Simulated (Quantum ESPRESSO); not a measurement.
## Strain and the band edges of NaGeI3 (invented, perovskite type)

What does a small strain do to the gap and valleys of NaGeI3 (invented, perovskite type)? The cell was relaxed beforehand at this level; its volume lies 2.1 % over that of the starting entry.

Main program and level: Quantum ESPRESSO 7.5; DFT PBE, scalar-relativistic, plane waves, GBRV ultrasoft pseudopotentials.

## 1. The starting structure

Symmetry: Pm-3m, No. 221, cubic system. Conventional cell: a = 5.901 Å, b = 5.901 Å, c = 5.901 Å, α = 90.00°, β = 90.00°, γ = 90.00°. Nearest to Na lie 12 I at 4.17 Å. Ge has 6 I at 2.95 Å nearest. Nearest to I lie 2 Ge at 2.95 Å. Farther neighbours and most contacts between anions are not listed.

## 2. Ground state

The self-consistent density of the unstrained cell, on which its band runs build.

scf.in reads:

```
&CONTROL
  calculation = 'scf'
  prefix      = 'x'
  outdir      = './tmp'
  pseudo_dir  = './pseudo'
  tprnfor     = .true.
  tstress     = .true.
/
&SYSTEM
  ibrav       = 0
  nat         = 5
  ntyp        = 3
  ecutwfc     = 45.0
  ecutrho     = 270.0
  occupations = 'fixed'
  nbnd        = 24
/
&ELECTRONS
  conv_thr         = 1.0d-12
  mixing_beta      = 0.7
  electron_maxstep = 100
/
ATOMIC_SPECIES
 Na     22.9898  Na.upf
 Ge     72.6300  Ge.upf
 I     126.9045  I.upf
CELL_PARAMETERS angstrom
     5.901101330    0.000000000    0.000000000
     0.000000000    5.901101330    0.000000000
     0.000000000    0.000000000    5.901101330
ATOMIC_POSITIONS crystal
 Na     0.000000000   0.000000000   0.000000000
 Ge     0.500000000   0.500000000   0.500000000
 I      0.500000000   0.500000000   0.000000000
 I      0.500000000   0.000000000   0.500000000
 I      0.000000000   0.500000000   0.500000000
K_POINTS automatic
 6 6 6 0 0 0
```

On the command line:

```console
OMP_NUM_THREADS=1 mpirun -n 4 pw.x -nk 4 -in scf.in > scf.out
```

The program printed:

```text
Program PWSCF v.7.5

     This program is part of the open-source Quantum ESPRESSO suite
     for quantum simulation of materials; please cite
         "P. Giannozzi et al., J. Phys.:Condens. Matter 21 395502 (2009);
         "P. Giannozzi et al., J. Phys.:Condens. Matter 29 465901 (2017);
         "P. Giannozzi et al., J. Chem. Phys. 152 154105 (2020);
     in publications or presentations arising from this work. More details at

     Message from routine setup:
[...]
Total force =     0.000000     Total SCF correction =     0.000000

     Computing stress (Cartesian axis) and pressure

          total   stress  (Ry/bohr**3)                   (kbar)     P=        0.01
   0.00000004   0.00000000   0.00000000            0.01        0.00        0.00
   0.00000000   0.00000004   0.00000000            0.00        0.01        0.00
   0.00000000   0.00000000   0.00000004            0.00        0.00        0.01

     Writing all to output data dir ./tmp/x.save/ :
     XML data file, charge density, pseudopotentials, collected wavefunctions

   JOB DONE.
[key lines of the parts left out:]
!    total energy              =    -506.15028641 Ry
convergence has been achieved in  11 iterations
```

The job ended after 24 s (4 MPI ranks of Arm Neoverse V2, shared host; peak memory 0.2 GiB; 96 s of CPU time).

Numbers from this step:

```
free energy                  : -6886.5255 eV
energy per atom              : -1377.3051 eV
volume per atom              : 41.10 Å³
pressure                     : 0.001 GPa
gap on the ground-state mesh : 0.4474 eV
```

At this level the gap is 0.45 eV on the k-mesh of the self-consistent run, which can miss the band edges.

## 3. Effective masses

The curvature is taken from levels at small steps around each extremum, in 13 directions and at two step lengths.

bands.in reads:

```
&CONTROL
  verbosity = 'high'
  calculation = 'bands'
  prefix      = 'x'
  outdir      = './tmp'
  pseudo_dir  = './pseudo'
/
&SYSTEM
  nbnd = 33
  ibrav       = 0
  nat         = 5
  ntyp        = 3
  ecutwfc     = 45.0
  ecutrho     = 270.0
  occupations = 'fixed'
/
&ELECTRONS
  diago_full_acc = .true.
  diago_thr_init = 1.0d-9
  conv_thr         = 1.0d-12
  mixing_beta      = 0.7
  electron_maxstep = 100
/
ATOMIC_SPECIES
 Na     22.9898  Na.upf
 Ge     72.6300  Ge.upf
 I     126.9045  I.upf
CELL_PARAMETERS angstrom
     5.901101330    0.000000000    0.000000000
     0.000000000    5.901101330    0.000000000
     0.000000000    0.000000000    5.901101330
ATOMIC_POSITIONS crystal
 Na     0.000000000   0.000000000   0.000000000
 Ge     0.500000000   0.500000000   0.500000000
 I      0.500000000   0.500000000   0.000000000
 I      0.500000000   0.000000000   0.500000000
 I      0.000000000   0.500000000   0.500000000
K_POINTS crystal
 159
  -0.500000000 -0.500000000 -0.500000000 1
  -0.462432422 -0.500000000 -0.500000000 1
  -0.500000000 -0.462432422 -0.500000000 1
  -0.500000000 -0.500000000 -0.462432422 1
  -0.473435711 -0.473435711 -0.500000000 1
  -0.473435711 -0.526564289 -0.500000000 1
  -0.473435711 -0.500000000 -0.473435711 1
  -0.473435711 -0.500000000 -0.526564289 1
      [... 151 more points cut here ...]
```

On the command line:

```console
OMP_NUM_THREADS=1 mpirun -n 4 pw.x -nk 4 -in bands.in > bands.out
```

The program printed:

```text
[banner, memory and clock lines left out]
Program PWSCF v.7.5

     Atomic positions and unit cell read from directory:
     ./tmp/x.save/

     Message from routine setup:
     using ibrav=0 with symmetry is DISCOURAGED, use correct ibrav instead

     G-vector sticks info

     bravais-lattice index     =            0
     lattice parameter (alat)  =      11.1515  a.u.
     unit-cell volume          =    1386.7425 (a.u.)^3
     number of atoms/cell      =            5
     number of atomic types    =            3
     number of electrons       =        44.00
[...]
10.6597

          k =-0.4624-0.5000-0.5000 (  7088 PWs)   bands (ev):

[...]
10.6503

          k =-0.5000-0.4624-0.5000 (  7088 PWs)   bands (ev):

[...]
10.6503

          k =-0.5000-0.5000-0.4624 (  7088 PWs)   bands (ev):

[...]
10.6503

     [... levels at further points cut ...]
          k =-0.4566-0.5434-0.5434 (  7064 PWs)   bands (ev):

[...]
1.1107   1.1107   2.0886   2.0886   2.1106   2.8526   3.7600   3.7600
     3.9495   4.8971   8.8457   9.1119   9.1119   9.5846   9.5846   9.7777
    10.6064

     XML data file, pseudopotentials, collected wavefunctions
```

Run time: 2.2 min. Hardware: 4 MPI ranks; peak memory 0.14 GiB; 8.8 min of CPU time.

Numbers from this step:

```
gap                             : 0.4474 eV
least direct gap at the extrema : 0.4474 eV
```

Principal masses from central differences at 0.008 and 0.03 1/Å; none where several bands meet, where no mass tensor could be fitted or where the gap at the point is too small for a parabola; 0.04 and 0.08 1/Å away from Γ, extrapolated to zero step, since the plane-wave count jumps with k. Band extrema:

```tsv
band	point	k1	k2	k3	valleys in the zone	degeneracy	E - E_VBM (eV)	direct gap there (eV)	m1 (m_e)	m2 (m_e)	m3 (m_e)	DOS mass of one valley (m_e)	conductivity mass (m_e)	non-parabolicity (1/eV)
conduction	R	-0.5	-0.5	-0.5	1	3	0.4474	0.4474	-	-	-	-	-	-
conduction	Γ	0	0	0	1	1	1.385	3.082	0.384	0.384	0.384	0.384	0.384	-
valence	R	-0.5	-0.5	-0.5	1	1	0	0.4474	0.0513	0.0513	0.0513	0.0513	0.0513	1.6
```

The refined gap is 0.447 eV, within a few meV of the value on the ground-state mesh. Spin–orbit coupling is left out, and with these heavy atoms it can move the edges and change the masses.

## 4. Ground state of the strained cell: uniform, +1 %

Uniform scaling of the cell gives the volume potentials and the stiffness against it.

The cell differs from the one that the last finished run ended in (a 5.901 → 5.960 Å, b 5.901 → 5.960 Å, c 5.901 → 5.960 Å).

Changes to scf.in since step 2:

```diff
@@ -18,3 +18,3 @@
 &ELECTRONS
-  conv_thr         = 1.0d-12
+  conv_thr         = 1.0d-10
   mixing_beta      = 0.7
@@ -27,5 +27,5 @@
 CELL_PARAMETERS angstrom
-     5.901101330    0.000000000    0.000000000
-     0.000000000    5.901101330    0.000000000
-     0.000000000    0.000000000    5.901101330
+     5.960112343    0.000000000    0.000000000
+     0.000000000    5.960112343    0.000000000
+     0.000000000    0.000000000    5.960112343
 ATOMIC_POSITIONS crystal
@@ -37,2 +37,2 @@
 K_POINTS automatic
- 6 6 6 0 0 0
+ 4 4 4 0 0 0
```

On the command line:

```console
OMP_NUM_THREADS=1 mpirun -n 4 pw.x -nk 4 -in scf.in > scf.out
```

The program printed:

```text
[banner, memory and clock lines left out]
Program PWSCF v.7.5

     Message from routine setup:
     using ibrav=0 with symmetry is DISCOURAGED, use correct ibrav instead

     G-vector sticks info

     bravais-lattice index     =            0
     lattice parameter (alat)  =      11.2630  a.u.
     unit-cell volume          =    1428.7622 (a.u.)^3
     number of atoms/cell      =            5
     number of atomic types    =            3
     number of electrons       =        44.00
[...]
atom    5 type  3   force =     0.00000000    0.00000000    0.00000000

     Total force =     0.000000     Total SCF correction =     0.000000

     Computing stress (Cartesian axis) and pressure

          total   stress  (Ry/bohr**3)                   (kbar)     P=       -3.20
  -0.00002176   0.00000000   0.00000000           -3.20        0.00        0.00
   0.00000000  -0.00002176   0.00000000            0.00       -3.20        0.00
   0.00000000   0.00000000  -0.00002176            0.00        0.00       -3.20

     XML data file, charge density, pseudopotentials, collected wavefunctions
[key lines of the parts left out:]
!    total energy              =    -506.14415844 Ry
convergence has been achieved in  10 iterations
```

Run time: 18 s. Hardware: 4 MPI ranks; peak memory 0.2 GiB.

The run ends at a pressure of -0.32 GPa.

## 5. Strained cell: uniform, +1 %

The levels at the band extrema in this cell.

bands.in reads:

```
&CONTROL
  verbosity = 'high'
  calculation = 'bands'
  prefix      = 'x'
  outdir      = './tmp'
  pseudo_dir  = './pseudo'
/
&SYSTEM
  nbnd = 31
  ibrav       = 0
  nat         = 5
  ntyp        = 3
  ecutwfc     = 45.0
  ecutrho     = 270.0
  occupations = 'fixed'
/
&ELECTRONS
  diago_full_acc = .true.
  diago_thr_init = 1.0d-9
  conv_thr         = 1.0d-10
  mixing_beta      = 0.7
  electron_maxstep = 100
/
ATOMIC_SPECIES
 Na     22.9898  Na.upf
 Ge     72.6300  Ge.upf
 I     126.9045  I.upf
CELL_PARAMETERS angstrom
     5.960112343    0.000000000    0.000000000
     0.000000000    5.960112343    0.000000000
     0.000000000    0.000000000    5.960112343
ATOMIC_POSITIONS crystal
 Na     0.000000000   0.000000000   0.000000000
 Ge     0.500000000   0.500000000   0.500000000
 I      0.500000000   0.500000000   0.000000000
 I      0.500000000   0.000000000   0.500000000
 I      0.000000000   0.500000000   0.500000000
K_POINTS crystal
 2
   0.500000000  0.500000000  0.500000000 1
   0.500000000  0.500000000  0.500000000 1
```

On the command line:

```console
OMP_NUM_THREADS=1 mpirun -n 4 pw.x -nk 4 -in bands.in > bands.out
```

The program printed:

```text
[banner, memory and clock lines left out]
Program PWSCF v.7.5

     Atomic positions and unit cell read from directory:
     ./tmp/x.save/

     Message from routine setup:
     using ibrav=0 with symmetry is DISCOURAGED, use correct ibrav instead

     Message from routine divide_et_impera:
     suboptimal parallelization: some nodes have no k-points

     G-vector sticks info

     bravais-lattice index     =            0
     lattice parameter (alat)  =      11.2630  a.u.
     unit-cell volume          =    1428.7622 (a.u.)^3
     number of atoms/cell      =            5
[...]
-50.7606 -22.6582 -22.6582 -22.6582 -22.3833 -22.3833 -22.3762 -22.3762
   -22.3762  -9.4104  -9.4104  -9.4104  -6.2279  -0.2008  -0.2008  -0.2008
     0.9943   0.9943   1.8916   1.8916   1.8916   2.7912   3.3399   3.3399
     3.3399   4.6500   9.0114   9.0114   9.0114   9.0799   9.0799

          k = 0.5000 0.5000 0.5000 (  7208 PWs)   bands (ev):

   -50.7606 -22.6582 -22.6582 -22.6582 -22.3833 -22.3833 -22.3762 -22.3762
   -22.3762  -9.4104  -9.4104  -9.4104  -6.2279  -0.2008  -0.2008  -0.2008
     0.9943   0.9943   1.8916   1.8916   1.8916   2.7912   3.3399   3.3399
     3.3399   4.6500   9.0114   9.0114   9.0114   9.0799   9.0799

     XML data file, pseudopotentials, collected wavefunctions
```

It took 3.7 s on 4 MPI ranks; peak memory 0.15 GiB; 15 s of CPU time.

From the highest filled level of the list; bands 1 to 22 are filled. Levels at the listed points:

```tsv
k1	k2	k3	band 20 (eV)	band 21 (eV)	band 22 (eV)	band 23 (eV)	band 24 (eV)	band 25 (eV)
0.5	0.5	0.5	-0.8997	-0.8997	0	0.5487	0.5487	0.5487
0.5	0.5	0.5	-0.8997	-0.8997	0	0.5487	0.5487	0.5487
```

## 6. Ground state of the strained cell: uniform, -1 %

The opposite sign, so that central differences cancel the even orders.

The cell differs from the one that the last finished run ended in (a 5.960 → 5.842 Å, b 5.960 → 5.842 Å, c 5.960 → 5.842 Å).

Changes to scf.in since step 4:

```diff
@@ -27,5 +27,5 @@
 CELL_PARAMETERS angstrom
-     5.960112343    0.000000000    0.000000000
-     0.000000000    5.960112343    0.000000000
-     0.000000000    0.000000000    5.960112343
+     5.842090317    0.000000000    0.000000000
+     0.000000000    5.842090317    0.000000000
+     0.000000000    0.000000000    5.842090317
 ATOMIC_POSITIONS crystal
```

On the command line:

```console
OMP_NUM_THREADS=1 mpirun -n 4 pw.x -nk 4 -in scf.in > scf.out
```

The program printed:

```text
[banner, memory and clock lines left out]
Program PWSCF v.7.5

     Message from routine setup:
     using ibrav=0 with symmetry is DISCOURAGED, use correct ibrav instead

     G-vector sticks info

     bravais-lattice index     =            0
     lattice parameter (alat)  =      11.0400  a.u.
     unit-cell volume          =    1345.5548 (a.u.)^3
     number of atoms/cell      =            5
     number of atomic types    =            3
     number of electrons       =        44.00
[...]
atom    5 type  3   force =     0.00000000    0.00000000    0.00000000

     Total force =     0.000000     Total SCF correction =     0.000000

     Computing stress (Cartesian axis) and pressure

          total   stress  (Ry/bohr**3)                   (kbar)     P=        8.42
   0.00005725   0.00000000   0.00000000            8.42        0.00        0.00
   0.00000000   0.00005725   0.00000000            0.00        8.42        0.00
   0.00000000   0.00000000   0.00005725            0.00        0.00        8.42

     XML data file, charge density, pseudopotentials, collected wavefunctions
[key lines of the parts left out:]
!    total energy              =    -506.14278002 Ry
convergence has been achieved in  10 iterations
```

It took 16 s on 4 MPI ranks; peak memory 0.19 GiB.

The run ends at a pressure of 0.84 GPa.

## 7. Strained cell: uniform, -1 %

Changes to bands.in since step 5:

```diff
@@ -28,5 +28,5 @@
 CELL_PARAMETERS angstrom
-     5.960112343    0.000000000    0.000000000
-     0.000000000    5.960112343    0.000000000
-     0.000000000    0.000000000    5.960112343
+     5.842090317    0.000000000    0.000000000
+     0.000000000    5.842090317    0.000000000
+     0.000000000    0.000000000    5.842090317
 ATOMIC_POSITIONS crystal
```

On the command line:

```console
OMP_NUM_THREADS=1 mpirun -n 4 pw.x -nk 4 -in bands.in > bands.out
```

The program printed:

```text
[banner, memory and clock lines left out]
Program PWSCF v.7.5

     Atomic positions and unit cell read from directory:
     ./tmp/x.save/

     Message from routine setup:
     using ibrav=0 with symmetry is DISCOURAGED, use correct ibrav instead

     Message from routine divide_et_impera:
     suboptimal parallelization: some nodes have no k-points

     G-vector sticks info

     bravais-lattice index     =            0
     lattice parameter (alat)  =      11.0400  a.u.
     unit-cell volume          =    1345.5548 (a.u.)^3
     number of atoms/cell      =            5
[...]
-50.1864 -22.0848 -22.0848 -22.0848 -21.7829 -21.7829 -21.7727 -21.7727
   -21.7727  -9.0582  -9.0582  -9.0582  -5.9681   0.0672   0.0672   0.0672
     1.4383   1.4383   2.3954   2.3954   2.3954   3.5619   3.8753   3.8753
     3.8753   5.0734   9.5548   9.5548   9.5548   9.7432   9.7432

          k = 0.5000 0.5000 0.5000 (  6872 PWs)   bands (ev):

   -50.1864 -22.0848 -22.0848 -22.0848 -21.7829 -21.7829 -21.7727 -21.7727
   -21.7727  -9.0582  -9.0582  -9.0582  -5.9681   0.0672   0.0672   0.0672
     1.4383   1.4383   2.3954   2.3954   2.3954   3.5619   3.8753   3.8753
     3.8753   5.0734   9.5548   9.5548   9.5548   9.7432   9.7432

     XML data file, pseudopotentials, collected wavefunctions
```

Elapsed: 3.4 s, on 4 MPI ranks; peak memory 0.14 GiB.

From the highest filled level of the list; bands 1 to 22 are filled. Levels at the listed points:

```tsv
k1	k2	k3	band 20 (eV)	band 21 (eV)	band 22 (eV)	band 23 (eV)	band 24 (eV)	band 25 (eV)
0.5	0.5	0.5	-1.167	-1.167	0	0.3134	0.3134	0.3134
0.5	0.5	0.5	-1.167	-1.167	0	0.3134	0.3134	0.3134
```

## 8. Ground state of the strained cell: along z, +1 %

A stretch along z lowers the symmetry: it can split degenerate edges and shift valleys on the z axis against those on x and y.

The cell differs from the one that the last finished run ended in (a 5.842 → 5.901 Å, b 5.842 → 5.901 Å, c 5.842 → 5.960 Å).

Changes to scf.in since step 6:

```diff
@@ -27,5 +27,5 @@
 CELL_PARAMETERS angstrom
-     5.842090317    0.000000000    0.000000000
-     0.000000000    5.842090317    0.000000000
-     0.000000000    0.000000000    5.842090317
+     5.901101330    0.000000000    0.000000000
+     0.000000000    5.901101330    0.000000000
+     0.000000000    0.000000000    5.960112343
 ATOMIC_POSITIONS crystal
```

On the command line:

```console
OMP_NUM_THREADS=1 mpirun -n 4 pw.x -nk 4 -in scf.in > scf.out
```

The program printed:

```text
[banner, memory and clock lines left out]
Program PWSCF v.7.5

     Message from routine setup:
     using ibrav=0 with symmetry is DISCOURAGED, use correct ibrav instead

     G-vector sticks info

     bravais-lattice index     =            0
     lattice parameter (alat)  =      11.1515  a.u.
     unit-cell volume          =    1400.6099 (a.u.)^3
     number of atoms/cell      =            5
     number of atomic types    =            3
     number of electrons       =        44.00
[...]
atom    5 type  3   force =     0.00000000    0.00000000    0.00000000

     Total force =     0.000000     Total SCF correction =     0.000000

     Computing stress (Cartesian axis) and pressure

          total   stress  (Ry/bohr**3)                   (kbar)     P=        0.36
   0.00001045   0.00000000   0.00000000            1.54        0.00        0.00
   0.00000000   0.00001045   0.00000000            0.00        1.54        0.00
   0.00000000   0.00000000  -0.00001359            0.00        0.00       -2.00

     XML data file, charge density, pseudopotentials, collected wavefunctions
[key lines of the parts left out:]
!    total energy              =    -506.14430767 Ry
convergence has been achieved in  10 iterations
```

It took 23 s on 4 MPI ranks; peak memory 0.2 GiB.

The run ends at a pressure of 0.04 GPa.

## 9. Strained cell: along z, +1 %

Changes to bands.in since step 7:

```diff
@@ -28,5 +28,5 @@
 CELL_PARAMETERS angstrom
-     5.842090317    0.000000000    0.000000000
-     0.000000000    5.842090317    0.000000000
-     0.000000000    0.000000000    5.842090317
+     5.901101330    0.000000000    0.000000000
+     0.000000000    5.901101330    0.000000000
+     0.000000000    0.000000000    5.960112343
 ATOMIC_POSITIONS crystal
```

On the command line:

```console
OMP_NUM_THREADS=1 mpirun -n 4 pw.x -nk 4 -in bands.in > bands.out
```

The program printed:

```text
[banner, memory and clock lines left out]
Program PWSCF v.7.5

     Atomic positions and unit cell read from directory:
     ./tmp/x.save/

     Message from routine setup:
     using ibrav=0 with symmetry is DISCOURAGED, use correct ibrav instead

     Message from routine divide_et_impera:
     suboptimal parallelization: some nodes have no k-points

     G-vector sticks info

     bravais-lattice index     =            0
     lattice parameter (alat)  =      11.1515  a.u.
     unit-cell volume          =    1400.6099 (a.u.)^3
     number of atoms/cell      =            5
[...]
-50.5730 -22.4710 -22.4708 -22.4708 -22.1861 -22.1855 -22.1781 -22.1781
   -22.1770  -9.3060  -9.3060  -9.2757  -6.1420  -0.1296  -0.1058  -0.1058
     1.1351   1.1409   2.0446   2.0446   2.0739   3.0425   3.4702   3.5368
     3.5368   4.7887   9.1600   9.1600   9.2417   9.2941   9.2941

          k = 0.5000 0.5000 0.4950 (  7136 PWs)   bands (ev):

   -50.5730 -22.4710 -22.4708 -22.4708 -22.1861 -22.1855 -22.1781 -22.1781
   -22.1770  -9.3060  -9.3060  -9.2757  -6.1420  -0.1296  -0.1058  -0.1058
     1.1351   1.1409   2.0446   2.0446   2.0739   3.0425   3.4702   3.5368
     3.5368   4.7887   9.1600   9.1600   9.2417   9.2941   9.2941

     XML data file, pseudopotentials, collected wavefunctions
```

Run time: 4.3 s. Hardware: 4 MPI ranks; peak memory 0.14 GiB; 17 s of CPU time.

From the highest filled level of the list; bands 1 to 22 are filled. Levels at the listed points:

```tsv
k1	k2	k3	band 20 (eV)	band 21 (eV)	band 22 (eV)	band 23 (eV)	band 24 (eV)	band 25 (eV)
0.5	0.5	0.5	-0.9979	-0.9686	0	0.4278	0.4944	0.4944
0.5	0.5	0.5	-0.9979	-0.9686	0	0.4278	0.4944	0.4944
```

[end of part 1 of 2]

[Launcher and loader lines and one remark on files are left out of these logs.]

[Logs are printed without paths, hosts, clocks, repeated set-up lines and the standing remarks that a program may print on its own settings, such as how far it seeks lower states.]

[Hosts, paths, dates, database ids (printed as entryN), source tags and the programs' standing remarks are cut or masked in the printed files.]
